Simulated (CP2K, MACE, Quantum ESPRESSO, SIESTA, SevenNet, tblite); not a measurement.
**How strongly do the parts of WSe2 on Sb(0001) (45 atoms) bind? Programs compared**

How much energy holds the two parts of WSe2 on Sb(0001) (45 atoms) together at one geometry, and how far do cheaper bases, tight binding and learned potentials lie from plane waves?

Results are calculated, not measured.

## (1) Set-up

The cell holds 45 atoms (24 Sb, 7 W and 14 Se), with edges of 8.78, 8.78 and 30.81 Å. Recipe: 1 layer(s) of WSe2 at its own lattice constant on a slab of Sb(0001) strained in the plane by up to 0.3 % to a common cell of 67 Å^2; gaps of 3.25 Å as starting values, 15 Å of vacuum, lowest layers held; not relaxed, displaced by a Gaussian of 0.01 Å. Lattice constants are starting values near those of PBE. Regions: Sb(0001), 24 atoms; WSe2, 21 atoms.

## (2) The reference input

Quantum ESPRESSO 7.5: Kohn-Sham DFT, PBE+D3(BJ), SSSP efficiency 1.3.0 pseudopotentials, plane waves. Its input, pw.in, for the unchanged cell:

```
&control
  calculation = 'scf'
  pseudo_dir = './pseudo'
  outdir = './tmp'
  disk_io = 'none'
  tprnfor = .true.
/
&system
  ibrav = 0
  nat = 45
  ntyp = 3
  ecutwfc = 45
  ecutrho = 360
  nosym = .true.
  occupations = 'smearing'
  smearing = 'fd'
  degauss = 0.003675
  vdw_corr = 'dft-d3'
  dftd3_version = 4
  dftd3_threebody = .false.
/
&electrons
  conv_thr = 2.3e-07
  electron_maxstep = 100
  mixing_beta = 0.2
  mixing_mode = 'local-TF'
  diagonalization = 'david'
/
ATOMIC_SPECIES
Sb 121.760 Sb.upf
W 183.840 W.upf
Se 78.971 Se.upf
CELL_PARAMETERS angstrom
8.78389 -0.00000 0.00000
4.39195 7.60708 0.00000
0.00000 0.00000 30.81383
ATOMIC_POSITIONS crystal
Sb 0.16892 0.16586 0.24323
Sb 0.33154 0.33447 0.29254
Sb 0.50249 0.99900 0.36790
Sb 0.16542 0.16859 0.41702
[... 39 atom lines left out ...]
Se 0.95348 0.80929 0.75641
Se 0.95062 0.81025 0.64782
K_POINTS gamma
```

```console
$ OMP_NUM_THREADS=1 mpirun -np 4 pw.x -in pw.in > output.txt
```

Run time: 15 min. Hardware: 4 MPI ranks of Arm Neoverse V2, shared host; peak memory 6 GiB.

It converged with an r.m.s. force component of 0.34 eV/Å.

## (3) Programs and settings

Every level solves the same cells as single points, and levels with atom-centred bases add cells with ghost atoms. CPU time is summed over a level's finished runs, on a host shared with the other runs, so it is rough; the force column is the median over cells of the r.m.s. difference of force components from the reference.

```
                        level                      basis or training data  k-points  runs finished  CPU time  peak memory (GiB)  force difference (meV/Å)
               QE, PBE+D3(BJ)     plane waves, SSSP efficiency, 45/360 Ry         Γ         7 of 7     6.2 h                6.0                 reference
 CP2K double zeta, PBE+D3(BJ)        DZVP-UZH, GTH-PBE potentials, 600 Ry         Γ         9 of 9         -                  -                        30
CP2K double zeta, RPBE+D3(BJ)        DZVP-UZH, GTH-PBE potentials, 600 Ry         Γ         9 of 9         -                  -                       334
              tblite GFN1-xTB  tight binding with its own dispersion term         Γ         7 of 7         -                  -                       259
            MACE MP-0b2 small          trained on PBE(+U) plane-wave data         -         7 of 7         -                  -                       200
                   SevenNet 0          trained on PBE(+U) plane-wave data         -         7 of 7         -                  -                       207
```

The reference's own r.m.s. force component runs from 184 to 392 meV/Å over these cells.

## (4) Interaction energy

Whole cell less its two parts, each frozen at its place in the whole and solved in the same cell at the same level, so that each level's energy zero cancels. The face is 66.82 Å²; the nearest atoms of the two parts stand 3.38 Å apart. Counterpoise: each part solved again with the other's basis functions left in place, without its atoms.

| level | interaction (eV) | per area (meV/Å²) | with counterpoise (meV/Å²) | pairwise dispersion term (meV/Å²) | the rest (meV/Å²) | net force on the upper part, outwards (eV/Å) |
| --- | --- | --- | --- | --- | --- | --- |
| QE, PBE+D3(BJ) | -1.703 | -25.5 | - | -27.0 | 1.5 | -0.50 |
| CP2K double zeta, PBE+D3(BJ) | -1.689 | -25.3 | -24.1 | -26.6 | 1.4 | -0.38 |
| CP2K double zeta, RPBE+D3(BJ) | -2.503 | -37.5 | -36.3 | -47.6 | 10.2 | -2.21 |
| tblite GFN1-xTB | -4.867 | -72.8 | - | - | - | -4.44 |
| MACE MP-0b2 small | -0.090 | -1.3 | - | - | - | -0.23 |
| SevenNet 0 | -0.055 | -0.8 | - | - | - | 0.88 |

The rest is the uncorrected interaction less the dispersion term. Worked for the reference: -83876.6586 eV for the whole, less -60393.4436 and -23481.5119 eV for the parts, leaves -1.7031 eV; over 66.82 Å² that is -25.5 meV/Å², or -0.41 J/m².

## (5) Moving the upper part

The upper part is moved rigidly along the normal; energies are in meV/Å², less that of the unmoved cell at the same level, with no counterpoise.

| level | -0.3 Å | +0.4 Å | +1.2 Å | +3 Å |
| --- | --- | --- | --- | --- |
| QE, PBE+D3(BJ) | -1.20 | 3.80 | 11.78 | 20.48 |
| CP2K double zeta, PBE+D3(BJ) | -0.37 | 3.33 | 11.42 | 20.61 |
| CP2K double zeta, RPBE+D3(BJ) | -10.97 | 11.04 | 23.28 | 32.61 |
| tblite GFN1-xTB | -23.01 | 22.01 | 48.10 | 65.75 |
| MACE MP-0b2 small | 0.73 | 1.40 | 1.44 | 1.34 |
| SevenNet 0 | 6.23 | -2.23 | 0.28 | 0.82 |

## (6) Findings

With plane waves (PBE+D3(BJ)) the parts bind by 25.5 meV/Å² at this geometry: the dispersion term gives -27.0 and the rest 1.5 meV/Å². The reference's net force on the upper part is 0.50 eV/Å towards the lower one, so its minimum lies at another spacing. CP2K double zeta, PBE+D3(BJ) gives -25.3 meV/Å²; counterpoise takes 1.1 off the binding and leaves -24.1, farther from the reference.

CP2K double zeta, PBE+D3(BJ) shares the reference's dispersion term within 1 meV/Å², so agreement with it tests only the rest. The net force on the upper part has the other sign in SevenNet 0. Other functionals: CP2K double zeta, RPBE+D3(BJ) -37.5 (-36.3 with counterpoise) meV/Å², to be set against -25.3 (-24.1 with counterpoise) for PBE+D3(BJ) in the same program and basis. The learned potentials give -1.3 (MACE MP-0b2 small) and -0.8 (SevenNet 0) meV/Å². They carry no dispersion term, so the fair yardstick is the reference without it, 1.5 meV/Å². tblite GFN1-xTB gives -72.8 meV/Å², 2.9 times the reference. Among the positions run, the reference is lowest at -0.3 Å, an end of the range; MACE MP-0b2 small at the unmoved cell and SevenNet 0 at +0.4 Å.

Caveats: The parts are frozen, so their deformation isn't counted. Without counterpoise, atom-centred bases tend to overbind, since each part borrows the other's functions; counterpoise can overcorrect a small basis. The parts also feel their periodic images across the vacuum, and no dipole correction is made. No level relaxed the geometry, so these aren't equilibrium binding energies. The reference samples only Γ, in a cell whose shortest periodic width is 8 Å. Spin–orbit coupling is left out, which matters for the levels of the heavy elements. The reference isn't exact: its cutoffs and mesh weren't converged further here. The learned potentials mimic data converged in k, so the sampling error of the reference's coarse mesh counts against them here, while programs on the same mesh share it. CP2K warns in some runs that its smearing reaches the highest orbitals computed, so too few empty orbitals were added. The reference has no spin polarisation, so local moments can't form. Where levels are smeared, the DFT runs use Fermi–Dirac occupations at 580 K (0.05 eV), and energies are free energies.

[Logs are printed without paths, hosts, clocks, repeated set-up lines and the standing remarks that a program may print on its own settings, such as how far it seeks lower states.]

[Hosts, paths, dates, database ids (printed as entryN), source tags and the programs' standing remarks are cut or masked in the printed files.]
